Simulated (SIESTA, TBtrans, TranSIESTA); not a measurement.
# Green-function transport: 5 Rh atoms in a K chain (relaxed at zero bias, lead layers held)

Which level of theory is enough for the transmission of 5 Rh atoms in a K chain (relaxed at zero bias, lead layers held)? The current runs along the third cell vector; the first and last atoms are layers of the leads.

Calculated with SIESTA 5.4.2, TranSIESTA 5.4.2 and TBtrans 5.4.2; PBE, numerical atomic orbitals (DZP), PseudoDojo norm-conserving files converted to PSML; other levels are named step by step, in the first sound run; inputs show where later runs differ.

### 1. Starting point

The cell holds 13 atoms: 8 K and 5 Rh. Cell: a = 9.000 Å, b = 9.000 Å, c = 44.037 Å, α = 90.0°, β = 90.0°, γ = 90.0°. Regions: left electrode layer, 2 atoms (2 K); scattering region, 9 atoms (4 K and 5 Rh); right electrode layer, 2 atoms (2 K). Vacuum lies along a and b. The structure's axis is c.

### 2. Relaxing the channel

Contact distances set the coupling to the leads, so they are relaxed before any transport step; the lead layers are held so that they stay copies of the electrode cell.

RELAX.fdf reads:

```
SystemLabel RELAX
NumberOfAtoms 13
NumberOfSpecies 2
%block ChemicalSpeciesLabel
  1 19 K
  2 45 Rh
%endblock ChemicalSpeciesLabel
LatticeConstant 1.0 Ang
%block LatticeVectors
  9.000000 0.000000 0.000000
  0.000000 9.000000 0.000000
  0.000000 0.000000 44.037200
%endblock LatticeVectors
AtomicCoordinatesFormat Ang
%block AtomicCoordinatesAndAtomicSpecies
  4.500000 4.500000 2.050000 1
  4.500000 4.500000 6.150000 1
  4.500000 4.500000 10.250000 1
  4.500000 4.500000 14.350000 1
  4.500000 4.500000 17.418600 2
  4.500000 4.500000 19.718600 2
  4.500000 4.500000 22.018600 2
  4.500000 4.500000 24.318600 2
  4.500000 4.500000 26.618600 2
  4.500000 4.500000 29.687200 1
  4.500000 4.500000 33.787200 1
  4.500000 4.500000 37.887200 1
  4.500000 4.500000 41.987200 1
%endblock AtomicCoordinatesAndAtomicSpecies
XC.Functional GGA
XC.Authors PBE
PAO.BasisSize DZP
PAO.EnergyShift 0.01 Ry
PAO.SplitNorm 0.15
Mesh.Cutoff 300 Ry
ElectronicTemperature 800 K
Spin non-polarized
MaxSCFIterations 100
SCF.MustConverge false
SCF.DM.Tolerance 0.0002
SCF.H.Tolerance 0.002 eV
SCF.Mixer.Method Pulay
SCF.Mixer.Weight 0.1
SCF.Mixer.History 10
WriteMullikenPop 1
%block kgrid.MonkhorstPack
  1 0 0 0.0
  0 1 0 0.0
  0 0 3 0.0
%endblock kgrid.MonkhorstPack
MD.TypeOfRun Broyden
MD.Steps 40
MD.MaxForceTol 0.05 eV/Ang
MD.MaxDispl 0.15 Ang
Geometry.Must.Converge false
WriteForces true
WriteMDXmol true
%block Geometry.Constraints
  atom [1 -- 2]
  atom [12 -- 13]
%endblock Geometry.Constraints
```

Command:

```sh
> OMP_NUM_THREADS=1 mpirun -n 4 siesta RELAX.fdf > relax.out
```

Output:

```text
[set-up: chosen lines alone; mixer, timer, moment and ruler lines and repeats of a warning are left out throughout]
                           *  WELCOME TO SIESTA  *
reinit: Reading from file RELAX.fdf
reinit: System Label: RELAX
Semicore shell(s) with  8 electrons included in the valence for K
Semicore shell(s) with  8 electrons included in the valence for Rh
%block PAO.Basis                 # Define Basis set
# WARNING: This information might be incomplete!
K                     4                    # Species label, number of l-shells
 n=3   0   1                         # n, l, Nzeta
   3.476
   1.000
 n=4   0   2                         # n, l, Nzeta
  10.012      7.726
   1.000      1.000
 n=3   1   1                         # n, l, Nzeta
   4.065
   1.000
 n=4   1   1                         # n, l, Nzeta
  10.012
   1.000
Rh                    5                    # Species label, number of l-shells
 n=4   0   1                         # n, l, Nzeta
   2.635
   1.000
 n=5   0   2                         # n, l, Nzeta
   7.297      5.403
   1.000      1.000
 n=4   1   1                         # n, l, Nzeta
   2.985
   1.000
 n=5   1   1                         # n, l, Nzeta
   7.297
   1.000
 n=4   2   2                         # n, l, Nzeta
   4.772      3.173
   1.000      1.000
%endblock PAO.Basis
siesta: System type = bulk
initatomlists: Number of atoms, orbitals, and projectors:     13   167   234
redata: Spin configuration                          = none
redata: Mesh Cutoff                                 =   300.0000 Ry
redata: Max. number of SCF Iter                     =      100
Total number of electrons:   157.000000
siesta: k-grid: Number of k-points = 2
  [ 1 -- 2 ]
  [ 12 -- 13 ]
                        Begin Broyden opt. move =      0
Attempting to read DM from file... Failed...
InitMesh: MESH = 96 x 96 x 480 = 4423680
InitMesh: Mesh cutoff (required, used) =   300.000   314.456 Ry
[...]
iscf     Eharris(eV)        E_KS(eV)     FreeEng(eV)     dDmax    Ef(eV) dHmax(eV)
   scf:    1   -22353.244773   -22426.973159   -22427.488088  0.993026 -2.050121 30.576550
   scf:    2   -21656.913248   -22222.510646   -22222.780037  1.054010 -2.668148 70.061188
   scf:    3   -22274.053137   -22417.859499   -22418.521408  1.070025 -2.198291 32.377582
   scf:    4   -22466.193897   -22457.354867   -22457.896555  0.588307 -2.436575  6.545489
   scf:    5   -22457.207638   -22458.500394   -22459.066362  0.259664 -2.533055 12.394435
   scf:    6   -22463.756853   -22462.225522   -22462.792606  0.142165 -2.689060  3.032590
   scf:    7   -22462.549046   -22462.794632   -22463.365004  0.235846 -2.806362  1.588105
   scf:    8   -22462.477591   -22462.815705   -22463.391372  0.085781 -2.779133  1.477041
   scf:    9   -22461.746797   -22462.598579   -22463.170178  0.052428 -2.805601  3.302972
   scf:   10   -22462.854680   -22462.761429   -22463.333413  0.021413 -2.800834  2.361621
   scf:   11   -22457.043613   -22461.329441   -22461.890510  0.129894 -2.755697  7.564407
   scf:   12   -22462.378981   -22462.933193   -22463.506586  0.114064 -2.790256  1.188474
[... 149 or more further cycles, with the geometry moves between them ...]
   scf:    4   -22462.302275   -22462.728678   -22463.282304  0.087264 -2.771041  3.014247
   scf:    5   -22463.071379   -22463.008948   -22463.562096  0.039511 -2.771274  2.023154
   scf:    6   -22463.157723   -22463.099633   -22463.654489  0.008598 -2.765495  0.969671
   scf:    7   -22463.133810   -22463.122876   -22463.678482  0.005750 -2.762093  0.299812
   scf:    8   -22463.125246   -22463.125163   -22463.681124  0.002652 -2.760546  0.025081
   scf:    9   -22463.123600   -22463.124630   -22463.680858  0.001744 -2.759652  0.103204
   scf:   10   -22463.121958   -22463.124389   -22463.680323  0.002335 -2.761132  0.173313
   scf:   11   -22463.125206   -22463.124840   -22463.680773  0.000639 -2.760980  0.115535
   scf:   12   -22463.124110   -22463.124961   -22463.681060  0.001726 -2.760105  0.069465
   scf:   13   -22463.125205   -22463.125143   -22463.681187  0.000620 -2.760478  0.001513
   scf:   14   -22463.125169   -22463.125156   -22463.681186  0.000061 -2.760542  0.003546
   scf:   15   -22463.125156   -22463.125156   -22463.681187  0.000027 -2.760578  0.001128
SCF Convergence by DM+H criterion
max |DM_out - DM_in|         :     0.0000269914
max |H_out - H_in|      (eV) :     0.0011277221
SCF cycle converged after 15 iterations
[...]
siesta: E_KS(eV) =           -22463.1252
[...]
Max    0.017315    constrained
[...]
outcoor: Relaxed atomic coordinates (Ang):
[...]
siesta: Final energy (eV):
siesta:  Band Struct. =   -3923.938989
siesta:       Kinetic =    7578.535436
siesta:       Hartree =   24140.358607
siesta:         Edftu =       0.000000
siesta:       Eso     =       0.000000
siesta:    Ext. field =       0.000000
siesta:         Exch. =   -3711.100905
siesta:         Corr. =    -239.618576
siesta:     Bulk bias =       0.000000
siesta:   Exch.-corr. =   -3950.719481
siesta:  Ion-electron =  -56384.722800
siesta:       Ion-ion =    6153.423083
siesta:       Ekinion =       0.000000
siesta: D3 dispersion =       0.000000
siesta:         Total =  -22463.125156
siesta:         Fermi =      -2.760578
[...]
WARNING: BASIS_ENTHALPY and BASIS_HARRIS_ENTHALPY files are deprecated. They will be removed in future releases.
[...]
Mulliken Atomic Populations:
Atom #   charge [q] valence [e]  Species
     1    -0.001065    9.001065  K
     2     0.016894    8.983106  K
     3    -0.036322    9.036322  K
     4     0.175808    8.824192  K
     5    -0.026304   17.026304  Rh
     6    -0.108064   17.108064  Rh
     7    -0.041885   17.041885  Rh
     8    -0.108068   17.108068  Rh
     9    -0.026302   17.026302  Rh
    10     0.175808    8.824192  K
    11    -0.036325    9.036325  K
    12     0.016892    8.983108  K
    13    -0.001067    9.001067  K
--------------------
 Total     0.000000
[...]
Job completed
Job completed
```

Run time: 4.5 min. Hardware: 4 MPI ranks of Arm Neoverse V1, shared host; peak memory 1.5 GiB.

Relaxation path:

| step | energy less that of the first step (eV) |
| --- | --- |
| 1 | 0.0000 |
| 2 | -0.0406 |
| 3 | -0.1123 |
| 4 | -0.1472 |
| 5 | -0.0977 |
| 6 | -0.1468 |
| 7 | -0.1474 |
| 8 | -0.1496 |

The atoms that moved most (Å):

| atom | dx | dy | dz | length |
| --- | --- | --- | --- | --- |
| Rh5 | 0.000 | 0.000 | 0.120 | 0.120 |
| Rh9 | 0.000 | 0.000 | -0.120 | 0.120 |
| Rh6 | 0.000 | 0.000 | 0.067 | 0.067 |
| Rh8 | 0.000 | 0.000 | -0.067 | 0.067 |
| K4 | 0.000 | 0.000 | 0.028 | 0.028 |
| K10 | 0.000 | 0.000 | -0.028 | 0.028 |
| K3 | 0.000 | 0.000 | -0.018 | 0.018 |
| K11 | 0.000 | 0.000 | 0.018 | 0.018 |

Final coordinates:

```cif
data_structure
_symmetry_space_group_name_H-M 'P 1'
_symmetry_Int_Tables_number 1
_cell_length_a 9.0000
_cell_length_b 9.0000
_cell_length_c 44.0372
_cell_angle_alpha 90.000
_cell_angle_beta 90.000
_cell_angle_gamma 90.000
_cell_volume 3567.01
loop_
_atom_site_label
_atom_site_type_symbol
_atom_site_fract_x
_atom_site_fract_y
_atom_site_fract_z
_atom_site_occupancy
K1 K 0.50000 0.50000 0.04655 1
K2 K 0.50000 0.50000 0.13965 1
K3 K 0.50000 0.50000 0.23235 1
K4 K 0.50000 0.50000 0.32650 1
Rh5 Rh 0.50000 0.50000 0.39828 1
Rh6 Rh 0.50000 0.50000 0.44930 1
Rh7 Rh 0.50000 0.50000 0.50000 1
Rh8 Rh 0.50000 0.50000 0.55070 1
Rh9 Rh 0.50000 0.50000 0.60172 1
K10 K 0.50000 0.50000 0.67350 1
K11 K 0.50000 0.50000 0.76765 1
K12 K 0.50000 0.50000 0.86035 1
K13 K 0.50000 0.50000 0.95345 1
```

Numbers from this step:

| Item | Value |
| --- | --- |
| free energy | -22463.6812 eV |
| Fermi energy | -2.761 eV |
| orbitals | 167 |
| largest force component on a free atom | 0.01732 eV/Å |
| geometry steps | 9 |

The path lists 8 of the run's 9 geometries; the energy of the last one is missing from the table. From the first geometry to the last the energy changes by -0.151 eV.

### 3. One principal layer of the lead

This step: PBE, numerical atomic orbitals (DZP), PseudoDojo norm-conserving files converted to PSML; periodic bulk run (SIESTA 5.4.2).

System of this step: principal layer of the lead. The cell holds 2 atoms: 2 K. Its edges and angles: a = 9.000 Å, b = 9.000 Å, c = 8.200 Å, α = 90.0°, β = 90.0°, γ = 90.0°. Vacuum lies along a and b. The structure's axis is c.

The half-infinite leads enter through self-energies, which come from the Hamiltonian of one bulk principal layer. This run also gives the lead's Fermi level, to which the junction is matched.

ELEC.fdf reads:

```
SystemLabel ELEC
NumberOfAtoms 2
NumberOfSpecies 2
%block ChemicalSpeciesLabel
  1 19 K
  2 45 Rh
%endblock ChemicalSpeciesLabel
LatticeConstant 1.0 Ang
%block LatticeVectors
  9.000000 0.000000 0.000000
  0.000000 9.000000 0.000000
  0.000000 0.000000 8.200000
%endblock LatticeVectors
AtomicCoordinatesFormat Ang
%block AtomicCoordinatesAndAtomicSpecies
  4.500000 4.500000 2.050000 1
  4.500000 4.500000 6.150000 1
%endblock AtomicCoordinatesAndAtomicSpecies
XC.Functional GGA
XC.Authors PBE
PAO.BasisSize DZP
PAO.EnergyShift 0.01 Ry
PAO.SplitNorm 0.15
Mesh.Cutoff 300 Ry
ElectronicTemperature 300 K
Spin non-polarized
MaxSCFIterations 200
SCF.MustConverge true
SCF.DM.Tolerance 0.0001
SCF.H.Tolerance 0.001 eV
SCF.Mixer.Method Pulay
SCF.Mixer.Weight 0.1
SCF.Mixer.History 10
WriteMullikenPop 1
%block kgrid.MonkhorstPack
  1 0 0 0.0
  0 1 0 0.0
  0 0 38 0.0
%endblock kgrid.MonkhorstPack
Diag.ParallelOverK true
TS.HS.Save true
TS.DE.Save true
```

Command:

```sh
> OMP_NUM_THREADS=1 mpirun -n 4 siesta ELEC.fdf > dzp.lead.out
```

Output:

```text
[set-up: chosen lines alone; mixer, timer, moment and ruler lines and repeats of a warning are left out throughout]
                           *  WELCOME TO SIESTA  *
reinit: Reading from file ELEC.fdf
reinit: System Label: ELEC
Semicore shell(s) with  8 electrons included in the valence for K
Semicore shell(s) with  8 electrons included in the valence for Rh
%block PAO.Basis                 # Define Basis set
# WARNING: This information might be incomplete!
K                     4                    # Species label, number of l-shells
 n=3   0   1                         # n, l, Nzeta
   3.476
   1.000
 n=4   0   2                         # n, l, Nzeta
  10.012      7.726
   1.000      1.000
 n=3   1   1                         # n, l, Nzeta
   4.065
   1.000
 n=4   1   1                         # n, l, Nzeta
  10.012
   1.000
Rh                    5                    # Species label, number of l-shells
 n=4   0   1                         # n, l, Nzeta
   2.635
   1.000
 n=5   0   2                         # n, l, Nzeta
   7.297      5.403
   1.000      1.000
 n=4   1   1                         # n, l, Nzeta
   2.985
   1.000
 n=5   1   1                         # n, l, Nzeta
   7.297
   1.000
 n=4   2   2                         # n, l, Nzeta
   4.772      3.173
   1.000      1.000
%endblock PAO.Basis
siesta: System type = bulk
initatomlists: Number of atoms, orbitals, and projectors:      2    18    36
redata: Spin configuration                          = none
redata: Mesh Cutoff                                 =   300.0000 Ry
redata: Max. number of SCF Iter                     =      200
Total number of electrons:    18.000000
siesta: k-grid: Number of k-points = 20
Attempting to read DM from file... Failed...
InitMesh: MESH = 96 x 96 x 90 = 829440
InitMesh: Mesh cutoff (required, used) =   300.000   314.456 Ry
[...]
iscf     Eharris(eV)        E_KS(eV)     FreeEng(eV)     dDmax    Ef(eV) dHmax(eV)
   scf:    1    -1634.157156    -1633.031569    -1633.035068  0.778918 -2.149949  1.629930
   scf:    2    -1633.053766    -1633.042741    -1633.046241  0.012377 -2.167944  1.420106
   scf:    3    -1633.107069    -1633.077777    -1633.081290  0.079554 -2.286819  0.030003
   scf:    4    -1633.077420    -1633.077652    -1633.081167  0.012947 -2.281526  0.140818
   scf:    5    -1633.078116    -1633.077904    -1633.081418  0.006148 -2.263057  0.006682
   scf:    6    -1633.077906    -1633.077905    -1633.081419  0.000256 -2.261892  0.002197
   scf:    7    -1633.077905    -1633.077905    -1633.081419  0.000091 -2.262230  0.000089
SCF Convergence by DM+H criterion
max |DM_out - DM_in|         :     0.0000914306
max |H_out - H_in|      (eV) :     0.0000894294
SCF cycle converged after 7 iterations
[...]
siesta: E_KS(eV) =            -1633.0779
[...]
Max    0.000000    constrained
[...]
siesta: Final energy (eV):
siesta:  Band Struct. =    -361.180557
siesta:       Kinetic =     559.771326
siesta:       Hartree =     898.515672
siesta:         Edftu =       0.000000
siesta:       Eso     =       0.000000
siesta:    Ext. field =       0.000000
siesta:         Exch. =    -322.120166
siesta:         Corr. =     -23.258345
siesta:     Bulk bias =       0.000000
siesta:   Exch.-corr. =    -345.378511
siesta:  Ion-electron =   -2399.981092
siesta:       Ion-ion =    -346.005300
siesta:       Ekinion =       0.000000
siesta: D3 dispersion =       0.000000
siesta:         Total =   -1633.077905
siesta:         Fermi =      -2.262230
[...]
WARNING: BASIS_ENTHALPY and BASIS_HARRIS_ENTHALPY files are deprecated. They will be removed in future releases.
[...]
Mulliken Atomic Populations:
Atom #   charge [q] valence [e]  Species
     1     0.000000    9.000000  K
     2    -0.000000    9.000000  K
--------------------
 Total     0.000000
[...]
Job completed
Job completed
```

The job ended after 3.9 s (4 MPI ranks; peak memory 0.81 GiB).

Numbers from this step:

```yaml
free_energy: -1633.0814 eV
fermi_energy: -2.262 eV
orbitals: 18
largest_coupling_past_the_next_principal_layer: 0 eV
```

SIESTA lists orbital radii in bohr. The longest on the lead's atoms, 10.01 bohr, is 5.30 Å, so two such orbitals overlap up to 10.60 Å; the nearest atoms of layers two apart are 12.30 Å apart. The projectors of the pseudopotentials let the Hamiltonian reach a little farther than the overlap.

A principal layer may touch only the next one. The stored Hamiltonian has no element past the next layer.

(Continued in part 2 of 4.)

[Logs are printed without paths, hosts, clocks, repeated set-up lines and the standing remarks that a program may print on its own settings, such as how far it seeks lower states.]

[Hosts, paths, dates, database ids (printed as entryN), source tags and the programs' standing remarks are cut or masked in the printed files.]

[The hand estimate by Mott's formula is printed only where it lies within 25 % of the full integral.]
